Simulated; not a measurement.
# Stack of 2H-WOS under Ti2NF2 MXene, upper layer turned by 180° in a perpendicular field

Wanted: the out-of-plane response of the stack of 2H-WOS under Ti2NF2 MXene, upper layer turned by 180°. A positive field points along +c.

Main program and level: unnamed code; plane-wave DFT, PBE-D4, built-in PAW, in the first sound run; inputs show where later runs differ.

Most raw output is cut from this account.

### Step 1. The starting structure

The cell holds 8 atoms: 1 S, 1 W, 1 O, 2 F, 2 Ti and 1 N. Its edges and angles: a = 3.041 Å, b = 3.041 Å, c = 51.395 Å, α = 90.0°, β = 90.0°, γ = 120.0°. Regions: layer 1: 2H-WOS, 3 atoms (1 S, 1 W and 1 O); layer 2: Ti2NF2 MXene, 5 atoms (2 F, 2 Ti and 1 N). Vacuum lies along c.

As a file:

```cif
data_structure
_symmetry_space_group_name_H-M 'P 1'
_symmetry_Int_Tables_number 1
_cell_length_a 3.0408
_cell_length_b 3.0408
_cell_length_c 51.3946
_cell_angle_alpha 90.000
_cell_angle_beta 90.000
_cell_angle_gamma 120.000
_cell_volume 411.56
loop_
_atom_site_label
_atom_site_type_symbol
_atom_site_fract_x
_atom_site_fract_y
_atom_site_fract_z
_atom_site_occupancy
S1 S 0.33333 0.66667 0.40082 1
W2 W 0.00000 0.00000 0.43608 1
O3 O 0.33333 0.66667 0.45962 1
F4 F 0.00000 0.00000 0.51410 1
Ti5 Ti 0.66667 0.33333 0.53339 1
N6 N 0.33333 0.66667 0.55664 1
Ti7 Ti 0.00000 0.00000 0.57989 1
F8 F 0.66667 0.33333 0.59918 1
```

### Step 2. Relaxing the slab

The starting cell is a guess, so the in-plane lattice and the atoms are relaxed first, with the slab cut off from its images along the normal.

The input, input.yaml:

```yaml
crystal:
  lattice:
    - [3.040848, 0.0, 0.0]
    - [-1.520424, 2.633451617, 0.0]
    - [0.0, 0.0, 51.3945901266]
  atoms:
    - { symbol: S, position: [0.3333333333, 0.6666666667, 0.4008203966] }
    - { symbol: W, position: [0.0, 0.0, 0.4360802105] }
    - { symbol: O, position: [0.3333333333, 0.6666666667, 0.4596243262] }
    - { symbol: F, position: [0.0, 0.0, 0.5141047685] }
    - { symbol: Ti, position: [0.6666666667, 0.3333333333, 0.5333895419], spin: 1.0 }
    - { symbol: "N", position: [0.3333333333, 0.6666666667, 0.5566421859] }
    - { symbol: Ti, position: [0.0, 0.0, 0.57989483], spin: 1.0 }
    - { symbol: F, position: [0.6666666667, 0.3333333333, 0.5991796034] }
  periodic: [true, true, false]
magnetization:
  spin_polarized: true
kpoints:
  mp_grid: { grid: [12, 12, 1] }
hamiltonian:
  xc: pbe
  dispersion: d4
scf:
  occupations: { method: fermi_dirac, width: 0.05 }
  convergence: { dr2_threshold: 1.0e-09 }
relax:
  f_tol: 0.004
  max_steps: 90
  cell: {}
output:
  write_potential: true
  write_density: true
  volumetric_format: npy
```

Command:

```
> dft run input.yaml --threads 4 --pin off --max-ram 6144MiB --backend cpu --events-out ev --progress --plain --runs-dir out
```

The job ended after 4.8 min (4 threads of Arm Neoverse V1, shared host; peak memory 1.2 GiB).

Step by step:

```tsv
step	energy less that of the first step (eV)	largest force component (eV/Å)	volume (Å³)
1	0.0000	5.0430	411.56
2	-1.1502	1.7547	407.17
3	-1.3382	0.3949	398.65
4	-1.3471	0.1683	403.40
5	-1.3480	0.0119	403.02
6	-1.3480	0.0060	403.12
7	-1.3479	0.0024	403.16
8*	-1.3428	0.0024	403.16
9	-1.3430	0.0005	402.92
10*	-1.3428	0.0005	402.92
```

Relaxation steps marked * repeat the geometry before them on a plane-wave basis chosen anew for their cell, so energy and pressure can jump there.

Forces are held to the 6 operations that the run works with; a distortion that breaks them can't arise in this run.

```tsv
cell as run	before	after	change
a (Å)	3.041	3.009	-1.1 %
b (Å)	3.041	3.009	-1.1 %
```

The atoms that moved most (Å, along periodic axes as changes of fractional coordinates times the final cell, across vacuum about the mean position):

```tsv
atom	dx	dy	dz	length
S1	0.000	0.000	0.291	0.291
F4	0.000	0.000	-0.240	0.240
Ti7	0.000	0.000	-0.203	0.203
W2	0.000	0.000	0.107	0.107
N6	0.000	0.000	-0.094	0.094
F8	0.000	0.000	0.066	0.066
O3	0.000	0.000	0.058	0.058
Ti5	0.000	0.000	0.014	0.014
```

Final coordinates:

```cif
data_structure
_symmetry_space_group_name_H-M 'P 1'
_symmetry_Int_Tables_number 1
_cell_length_a 3.0088
_cell_length_b 3.0088
_cell_length_c 51.3946
_cell_angle_alpha 90.000
_cell_angle_beta 90.000
_cell_angle_gamma 120.000
_cell_volume 402.92
loop_
_atom_site_label
_atom_site_type_symbol
_atom_site_fract_x
_atom_site_fract_y
_atom_site_fract_z
_atom_site_occupancy
S1 S 0.33333 0.66667 0.40648 1
W2 W 0.00000 0.00000 0.43817 1
O3 O 0.33333 0.66667 0.46076 1
F4 F 0.00000 0.00000 0.50944 1
Ti5 Ti 0.66667 0.33333 0.53366 1
N6 N 0.33333 0.66667 0.55481 1
Ti7 Ti 0.00000 0.00000 0.57595 1
F8 F 0.66667 0.33333 0.60046 1
```

This step gave:

```
energy at zero smearing : -18864.3085 eV
```

The lattice constant a goes from 3.041 to 3.009 Å.

### Step 3. Atoms held, field 0

A sawtooth potential applies the field, turning back in the middle of the vacuum. With the dipole correction the typed value is the field outside the slab. The induced dipole is small, so the SCF threshold is tight.

The cell differs from the one that the last finished run ended in (c 51.395 → 27.970 Å).

The input, input.yaml:

```yaml
crystal:
  lattice:
    - [3.0087533645, 0.0, 0.0]
    - [-1.5043766822, 2.6056568474, 0.0]
    - [0.0, 0.0, 27.9697816871]
  atoms:
    - { symbol: S, position: [0.3333333333, 0.6666666667, 0.3217758401] }
    - { symbol: W, position: [0.0, 0.0, 0.3800022669] }
    - { symbol: O, position: [0.3333333333, 0.6666666667, 0.4215173604] }
    - { symbol: F, position: [0.0, 0.0, 0.510971711] }
    - { symbol: Ti, position: [0.6666666667, 0.3333333333, 0.5554740336] }
    - { symbol: "N", position: [0.3333333333, 0.6666666667, 0.5943392485] }
    - { symbol: Ti, position: [0.0, 0.0, 0.6331702308] }
    - { symbol: F, position: [0.6666666667, 0.3333333333, 0.6782241599] }
kpoints:
  mp_grid: { grid: [18, 18, 1] }
  band_path:
    path: [[0, 0, 0], [0.5, 0, 0], [0.33333333, 0.33333333, 0], [0, 0, 0]]
    npoints: 16
hamiltonian:
  xc: pbe
  dispersion: d4
scf:
  occupations: { method: fermi_dirac, width: 0.05 }
  convergence: { dr2_threshold: 1.0e-10 }
efield:
  axis: 3
  dipole_correction: true
  ramp_position: 0.97
  ramp_width: 0.06
  amplitude: 0
output:
  dos: { projected: true, e_range: [-6, 5] }
  bader: true
  write_potential: true
  write_density: true
  volumetric_format: npy
  elf: true
```

Run time: 42 s. Hardware: 4 threads; peak memory 0.8 GiB; 2.7 min of CPU time.

This step gave:

```
energy at zero smearing        : -18864.3134 eV
work function, upper face      : 4.442 eV
work function, lower face      : 3.305 eV
dipole along the normal        : -0.04926 e·Å
step between the vacuum levels : 1.137 eV
```

Running mean over a fixed 2.8 Å (it still follows the layers) of the planar mean; the ramp of the sawtooth is left out. The electron's electrostatic potential energy less the Fermi level by z:

z (Å), electron's electrostatic potential energy less the Fermi level (eV) and a bar from the least value:
```
        4        3.3 ############################
        5        3.3 ############################
        6        3.3 ############################
        7        2.4 ###########################
        8       -2.5 ###################
        9       -8.2 ##########
       10      -14.5 
       11      -13.0 ##
       12       -6.1 #############
       13       -0.7 ######################
       14       -2.9 ##################
       15       -8.7 #########
       16      -11.4 #####
       17      -11.8 ####
       18       -9.8 #######
       19       -4.4 ################
       20        1.1 #########################
       21        4.3 ##############################
       22        4.4 ##############################
       23        4.4 ##############################
       24        4.4 ##############################
```

The density of states has structure finer than the step of the table below, so its rows give means over 0.2 eV, whole bins alone (the curve runs from -6 to 1.06 eV). Peaks (eV: height): -5.53: 16.0, -5.42: 18.3, -4.51: 8.71, -2.88: 7.37, 0.37: 6.43, 0.48: 7.40, 0.81: 8.44.

The density of states by energy, zero at the Fermi level; means over each step:

energy (eV), density of states (states/eV a cell) and a bar:
```
     -5.8        4.3 ############
     -5.6        5.8 ################
     -5.4       11.2 ##############################
     -5.2        4.3 ###########
     -5.0        2.4 #######
     -4.8        1.6 ####
     -4.6        4.5 ############
     -4.4        3.6 ##########
     -4.2        3.5 #########
     -4.0        2.9 ########
     -3.8        0.4 #
     -3.6        0.0 
     -3.4        0.0 
     -3.2        0.0 
     -3.0        1.9 #####
     -2.8        3.9 ###########
     -2.6        2.2 ######
     -2.4        0.8 ##
     -2.2        1.3 ###
     -2.0        1.3 ####
     -1.8        1.3 ####
     -1.6        1.4 ####
     -1.4        1.3 ###
     -1.2        1.7 #####
     -1.0        1.3 ###
     -0.8        0.8 ##
     -0.6        1.2 ###
     -0.4        2.1 ######
     -0.2        1.3 ####
      0.0        2.0 #####
      0.2        2.2 ######
      0.4        5.5 ###############
      0.6        4.7 #############
      0.8        5.4 ##############
```

Projected DOS per atom over height of the atomic layer and energy from the Fermi level. Layers: S W O F Ti N Ti F from below.

Ten even steps from '0' (0.00 states/eV) to '9' (4.12 states/eV), each cell a mean:
```
14002020
15101010
13001010
00001010
00002020
00001010
00001010
00001010
00001010
00001010
00000000
03000000
04100000
00000000
00000000
11000000
42100000
61300000
10100000
10011511
00012921
10100300
```
Columns: height of the atomic layer (Å) from 9 to 19.0 (not evenly spaced); rows upwards: energy from the Fermi level (eV) from -5.96 to 1.06.

Electronic bands along the path, in eV, zero at the Fermi level:

```tsv
point	band 31	band 32	band 33	band 34	band 35	band 36	band 37	band 38
Γ	-3.78	-3.78	-1.49	-0.61	-0.61	-0.06	0.81	0.81
halfway	-4.40	-4.16	-2.71	-1.61	0.31	0.35	0.45	0.80
M	-4.53	-3.88	-2.87	-2.39	1.01	1.23	1.40	1.45
halfway	-5.20	-4.57	-2.60	-1.54	0.56	0.78	1.04	1.43
K	-5.54	-4.72	-2.47	-0.06	0.01	0.13	0.16	1.63
halfway	-4.91	-4.14	-2.78	-1.10	-0.65	0.29	1.11	1.12
Γ	-3.78	-3.78	-1.49	-0.61	-0.61	-0.06	0.81	0.81
```

Valence density in the ca plane at fractional y = 0.667, with atoms of S and O and N within 0.2 Å of it. It is the smooth field of the valence electrons, not physical close to the nuclei.

Ten steps, logarithmic in the rise over the least value, from '0' (0.0 e/Å³) to '9' (6.0 e/Å³), each cell a mean:
```
00012333456643210013444454334454444210000000
00012233456643210013444454334454444210000000
00123455445544421012333344444443333200000000
00135666544467753101122235676432221100000000
00246646543579974100011246887532110000000000
00246546543579984100011246888532110000000000
00135666544467763101112235776532211000000000
00123455445544431012333344554443332100000000
```
Columns run along c (16.0 Å, from fractional 0.25 to 0.82 of the cell), rows up along a (3.0 Å). Atoms in or near the plane, at fractional coordinates: S at (0.32, 0.33), O at (0.42, 0.33), N at (0.59, 0.33).

ELF in the ca plane at fractional y = 0.667, with atoms of S and O and N within 0.2 Å of it. It is the smooth field of the valence electrons, not physical close to the nuclei.

Values, 5 rows by 16 columns, each cell a mean:
```
0.00 0.00 0.00 0.00 0.05 0.22 0.23 0.36 0.12 0.04 0.31 0.37 0.20 0.20 0.22 0.32
0.00 0.00 0.00 0.03 0.30 0.61 0.51 0.24 0.36 0.22 0.19 0.25 0.17 0.43 0.18 0.22
0.00 0.00 0.00 0.16 0.77 0.72 0.63 0.27 0.70 0.64 0.02 0.06 0.43 0.66 0.48 0.08
0.00 0.00 0.00 0.20 0.83 0.63 0.54 0.30 0.65 0.71 0.02 0.05 0.52 0.53 0.57 0.06
0.00 0.00 0.00 0.06 0.51 0.78 0.65 0.22 0.57 0.39 0.11 0.17 0.21 0.63 0.25 0.14
```
Columns run along c (16.0 Å, from fractional 0.11 to 0.69 of the cell), rows up along a (3.0 Å). Atoms in or near the plane, at fractional coordinates: S at (0.32, 0.33), O at (0.42, 0.33), N at (0.59, 0.33).

Electrostatic potential energy in the ca plane at fractional y = 0.667, with atoms of S and O and N within 0.2 Å of it. With pseudopotentials it is smooth inside the atoms' cores, unlike the true potential.

Ten even steps from '0' (-37 eV) to '9' (8 eV), each cell a mean:
```
99999999999887534689999999875568875567899999
99999999999887533689999999875567875567899999
99999999987777656789999999887678877678999999
99999999862136777744899999988875368888999999
99999999730104888300499999998850017889999999
99999999721204788200399999998850017889999999
99999999851026777633799999988873258888999999
99999999987677656789999999887778877778999999
```
Columns run along c (16.0 Å, from fractional 0.18 to 0.75 of the cell; values clipped at the 3rd and 97th percentile), rows up along a (3.0 Å). Atoms in or near the plane, at fractional coordinates: S at (0.32, 0.33), O at (0.42, 0.33), N at (0.59, 0.33).

The work function of the upper face is 4.44 eV.

### Step 4. Atoms held, field 0.03 V/Å

input.yaml, as its differences from that of step 3:

```diff
@@ -30,6 +30,4 @@
   ramp_width: 0.06
-  amplitude: 0
+  amplitude: 0.03
 output:
-  dos: { projected: true, e_range: [-6, 5] }
-  bader: true
   write_potential: true
@@ -37,2 +35 @@
   volumetric_format: npy
-  elf: true
```

Wall time 28 s (4 threads); peak memory 0.78 GiB; 1.8 min of CPU time.

The dipole is -0.0351 e·Å, 0.0142 e·Å from its value without field.

### Step 5. Single point, field -0.03 V/Å

input.yaml, as its differences from that of step 4:

```diff
@@ -30,3 +30,3 @@
   ramp_width: 0.06
-  amplitude: 0.03
+  amplitude: -0.03
 output:
```

The job ended after 28 s (4 threads; peak memory 0.78 GiB; 1.8 min of CPU time).

The dipole is -0.0634 e·Å, -0.0141 e·Å from its value without field.

### Step 6. Atoms held, field 0.15 V/Å

input.yaml, as its differences from that of step 5:

```diff
@@ -30,3 +30,3 @@
   ramp_width: 0.06
-  amplitude: -0.03
+  amplitude: 0.15
 output:
```

Elapsed: 26 s, on 4 threads; peak memory 0.78 GiB; 1.7 min of CPU time.

The dipole is 0.0217 e·Å, 0.0710 e·Å from its value without field.

### Step 7. Atoms held, field 0.25 V/Å

input.yaml, as its differences from that of step 6:

```diff
@@ -30,3 +30,3 @@
   ramp_width: 0.06
-  amplitude: 0.15
+  amplitude: 0.25
 output:
```

Elapsed: 26 s, on 4 threads; peak memory 0.78 GiB; 1.7 min of CPU time.

The dipole is 0.0693 e·Å, 0.119 e·Å from its value without field.

### Step 8. Atoms held, field -0.25 V/Å

input.yaml, as its differences from that of step 7:

```diff
@@ -30,4 +30,6 @@
   ramp_width: 0.06
-  amplitude: 0.25
+  amplitude: -0.25
 output:
+  dos: { projected: true, e_range: [-6, 5] }
+  bader: true
   write_potential: true
@@ -35 +37,2 @@
   volumetric_format: npy
+  elf: true
```

Elapsed: 40 s, on 4 threads; peak memory 0.79 GiB.

The dipole is -0.165 e·Å, -0.116 e·Å from its value without field.

### Step 9. Response, atoms held

This step: plane-wave DFT, PBE-D4, built-in PAW; response to a field along the normal, atoms held.

The dipoles give the slope, and the difference of two potentials shows where the field is screened.

Numbers from this step:

```yaml
equivalent_conductor_thickness_p_eps_0ae: 10.88 Å
distance_between_the_outer_atoms: 9.970 Å
```

The dipole of the cell by applied field:

```tsv
applied field (V/Å)	dipole of the cell (e·Å)
-0.250	-0.165
-0.030	-0.0634
0.000	-0.0493
0.030	-0.0351
0.150	0.0217
0.250	0.0693
```

Local field over the applied field, running mean. From the potentials at -0.03 and 0.03 V/Å; running mean over 2.5 Å. The local field over applied field by z:

```tsv
z (Å)	local field over applied field
4.5	0.999
5.0	0.996
5.5	0.990
6.0	0.970
6.5	0.921
7.0	0.817
7.5	0.662
8.0	0.487
8.5	0.311
9.0	0.170
9.5	0.0863
10.0	0.0435
10.5	0.0298
11.0	0.0323
11.5	0.0355
12.0	0.0423
12.5	0.0591
13.0	0.0658
13.5	0.0671
14.0	0.0604
14.5	0.0459
15.0	0.0283
15.5	0.0138
16.0	0.00805
16.5	0.0161
17.0	0.0551
17.5	0.110
18.0	0.190
18.5	0.306
19.0	0.459
19.5	0.606
20.0	0.749
20.5	0.872
21.0	0.954
21.5	0.987
22.0	0.997
22.5	0.999
23.0	1.000
23.5	1.000
```

The induced electron density oscillates, so the rows of the table below give means over windows of 1 Å about each position, cut where the curve ends. Its maxima inside the range that stand out by 2 % of the span (Å: e/Å³ per V/Å): 8.0: 0.00366, 9.2: 0.00117, 10.6: 0.0017, 11.8: 3.8e-5, 13.7: 3.6e-4, 16.0: 3.8e-4, 18.4: -1.2e-4, 19.1: -0.00135. Its minima: 8.9: 1.0e-3, 10.1: -7.6e-4, 11.1: -7.2e-4, 12.4: -4.9e-4, 14.9: -3.7e-5, 17.8: -0.00222, 18.8: -0.00185, 19.5: -0.00344.

Electrons, planar mean, per unit field. The induced electron density by z; means over each step:

```tsv
z (Å)	induced electron density (e/Å³ per V/Å)
5	1.8e-5
6	1.6e-4
7	0.00116
8	0.00306
9	0.00106
10	-3.1e-4
11	2.4e-4
12	-2.3e-4
13	-1.0e-4
14	2.6e-4
15	1.1e-4
16	2.0e-4
17	-4.4e-4
18	-0.00112
19	-0.00178
20	-0.00204
21	-2.4e-4
22	-1.5e-5
23	-9.3e-7
```

By hand: between -0.03 and 0.03 V/Å the dipole changes by 0.02828 e·Å, a slope of 0.4714 e·Å²/V. A perfect conductor of thickness t has p = ε₀AEt, so t = 180.95 × 0.4714 / 7.840 = 10.88 Å (e/ε₀ = 180.95 V·Å, A in Å²).

The induced dipole is that of a conductor 10.88 Å thick.

### Step 10. The same run with other settings

This step: plane-wave DFT, PBE-D4, built-in PAW.

An input spoilt on purpose, to show how the run answers: it repeats the earlier run at 0.03 V/Å with basis.ecutrho_ratio to 0, and scf.max_iter set to 75.

input.yaml, as its differences from that of step 8:

```diff
@@ -25,2 +25,3 @@
   convergence: { dr2_threshold: 1.0e-10 }
+  max_iter: 75
 efield:
@@ -30,6 +31,4 @@
   ramp_width: 0.06
-  amplitude: -0.25
+  amplitude: 0.03
 output:
-  dos: { projected: true, e_range: [-6, 5] }
-  bader: true
   write_potential: true
@@ -37,2 +36,3 @@
   volumetric_format: npy
-  elf: true
+basis:
+  ecutrho_ratio: 0
```

Run time: 0.06 s. Hardware: 4 threads; peak memory 0.084 GiB.

The program refused the input before any cycle.

The program's message: “Error: invalid value for `basis.ecutrho_ratio`: must be in [1, 1024]; got 0”

The fault put into the input: a density cutoff under four times the waves'.

### Step 11. Varying the input

This step: plane-wave DFT, PBE-D4, built-in PAW, but for the change named below.

Another changed input: it repeats the earlier run at 0.03 V/Å with scf.eigensolver.kind to davidson, basis.precision to f64, hamiltonian.hubbard to sites: [species: W, l: d, u_eff: 8.0], double_counting: amf and basis.ecutwfc to 33.1 Ry.

input.yaml, as its differences from that of step 10:

```diff
@@ -22,2 +22,3 @@
   dispersion: d4
+  hubbard: { sites: [{ species: W, l: d, u_eff: 8.0 }], double_counting: amf }
 scf:
@@ -25,3 +26,3 @@
   convergence: { dr2_threshold: 1.0e-10 }
-  max_iter: 75
+  eigensolver: { kind: davidson }
 efield:
@@ -37,2 +38,3 @@
 basis:
-  ecutrho_ratio: 0
+  precision: f64
+  ecutwfc: "33.1 Ry"
```

Elapsed: 44 s, on 4 threads; peak memory 1.1 GiB.

This step gave:

| Item | Value |
| --- | --- |
| energy at zero smearing | -18864.6227 eV |
| dipole along the normal | 0.007998 e·Å |

Electronic bands along the path, in eV, zero at the Fermi level:

```tsv
point	band 32	band 33	band 34	band 35	band 36	band 37	band 38	band 39
Γ	-2.67	-1.12	-0.60	-0.60	-0.04	1.33	1.33	1.38
halfway	-3.09	-2.22	-1.59	0.32	0.37	1.19	1.31	1.33
M	-2.81	-2.36	-2.29	1.25	1.41	1.45	1.66	1.91
halfway	-3.46	-1.92	-1.52	0.71	0.80	1.05	1.45	1.92
K	-3.54	-1.57	-0.23	-0.04	0.14	0.17	1.73	1.74
halfway	-3.38	-2.16	-1.08	-0.63	1.09	1.12	1.33	1.48
Γ	-2.67	-1.12	-0.60	-0.60	-0.04	1.33	1.33	1.38
```

```tsv
quantity	this run	earlier run	difference
dipole along the normal (e·Å)	0.007998	-0.03510	0.043
```

It moves by +0.0431 e·Å.

Of the bands kept, 2 cross the Fermi level on this path.

### Step 12. What came out

* gap without field: none
* work function, upper face: 4.44 eV
* step between the vacuum levels: 1.14 eV
* equivalent conductor thickness, atoms held: 10.9 Å

The induced dipole equals that of a perfect conductor 10.88 Å thick, while the outer atoms lie 9.97 Å apart. The two faces differ: the vacuum level above lies 1.14 eV higher than the one below. There is no gap over 0.03 eV, with or without the field. The first relaxation ran with spin and lost its moment, and the later runs have none; other magnetic states were not tried. Spin-orbit coupling is left out, which matters for the bands of elements this heavy. The MXene's terminations sit over the metal atoms of its far layer; the site over carbon or nitrogen, which some compounds prefer, was not run.

[Logs are printed without paths, hosts, clocks, repeated set-up lines and the standing remarks that a program may print on its own settings, such as how far it seeks lower states.]

[Hosts, paths, dates, database ids (printed as entryN), source tags and the programs' standing remarks are cut or masked in the printed files.]

[Maps of the electrostatic potential energy from the program leave out the sawtooth potential of an applied field or a dipole correction, so their vacuum need not be flat; planar profiles and work functions include it.]

[The density of states shown here was stored with 400 of the rows of the run's finer table, so its peaks can read low, often by over a quarter, or be missed, and its means over a window can be off by a tenth or more.]
